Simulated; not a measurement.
# H-terminated C(111) films: ionisation potential against thickness (PBEsol, PAW set soft_1)

How thick must H-terminated C(111) films be for steady band edges?

All values are computed: unnamed code, PBEsol, plane waves, PAW set soft_1, scalar-relativistic unless marked; slabs or sheets with vacuum, the vacuum level from the planar mean of the electrostatic potential. 1×1 cells on a fixed bulk lattice, relaxed; L is the slab's thickness including one mean plane spacing.

| L (Å) | planes | ionisation potential (eV) | affinity (eV) | gap (eV) |
| --- | --- | --- | --- | --- |
| 3.5 | 4 | 4.09 | 1.01 | 3.08 |
| 5.6 | 6 | 3.82 | 0.89 | 2.93 |
| 7.6 | 8 | 3.67 | 0.81 | 2.86 |
| 9.7 | ? | ? | ? | ? |
| 13.8 | 14 | 3.48 | 0.75 | 2.73 |
| 17.9 | 18 | 3.43 | 0.76 | 2.67 |

**Fit.** The values drift one way, so interpolate between the two neighbouring rows in 1/L. The withheld thickness lies (1/7.6 − 1/9.7) / (1/7.6 − 1/13.8) = 0.48 of the way from the thinner to the thicker. The gap goes from 3.08 to 2.67 eV, closing as confinement weakens. In the thickest slab the lowest empty level (40 % in the top region, 0 % in the middle) keeps to the faces, so a surface state forms that edge.

**The withheld row.** The prediction is 3.67 + 0.48 × (3.48 − 3.67) = 3.58 eV. The run gave planes 10, ionisation potential 3.60 eV, affinity 0.77 eV, gap 2.83 eV. The miss in ionisation potential is +0.02 eV, small against the step between those rows. The mean of the shown rows would have missed by -0.10 eV.

Kohn–Sham gaps are too small, so the affinities are too large and the ionisation potentials usually too small; differences between like compounds are more trustworthy than the values.

Measured cost of this study's runs, whether or not they are used above (PBEsol, k-mesh 12×12×1, cutoff 420 eV), on shared hosts:

| run | formula | atoms | hardware | wall time |
| --- | --- | --- | --- | --- |
| relaxation of atoms | HC2 | 6 | 4 threads of Intel Xeon at 2.50GHz (Skylake/Cascade Lake) | 4 s |
| SCF, states at listed k-points and DOS | HC2 | 6 | 4 threads of Intel Xeon at 2.50GHz (Skylake/Cascade Lake) | 4 s |
| relaxation of atoms | HC3 | 8 | 4 threads of Intel Xeon at 2.50GHz (Skylake/Cascade Lake) | 7.4 s |
| SCF, states at listed k-points and DOS | HC3 | 8 | 4 threads of Intel Xeon at 2.50GHz (Skylake/Cascade Lake) | 5.6 s |
| relaxation of atoms | HC4 | 10 | 4 threads of Arm Neoverse V1 | 5.2 s |
| SCF, states at listed k-points and DOS | HC4 | 10 | 4 threads of Arm Neoverse V1 | 3.9 s |
| relaxation of atoms | HC5 | 12 | 4 threads of Arm Neoverse V1 | 5.7 s |
| SCF, states at listed k-points and DOS | HC5 | 12 | 4 threads of Arm Neoverse V1 | 4.8 s |
| relaxation of atoms | HC7 | 16 | 4 threads of Arm Neoverse V2 | 8.6 s |
| SCF, states at listed k-points and DOS | HC7 | 16 | 4 threads of Arm Neoverse V2 | 8 s |
| relaxation of atoms | HC9 | 20 | 4 threads of Intel Xeon at 2.50GHz (Skylake/Cascade Lake) | 40 s |
| SCF, states at listed k-points and DOS | HC9 | 20 | 4 threads of Intel Xeon at 2.50GHz (Skylake/Cascade Lake) | 26 s |
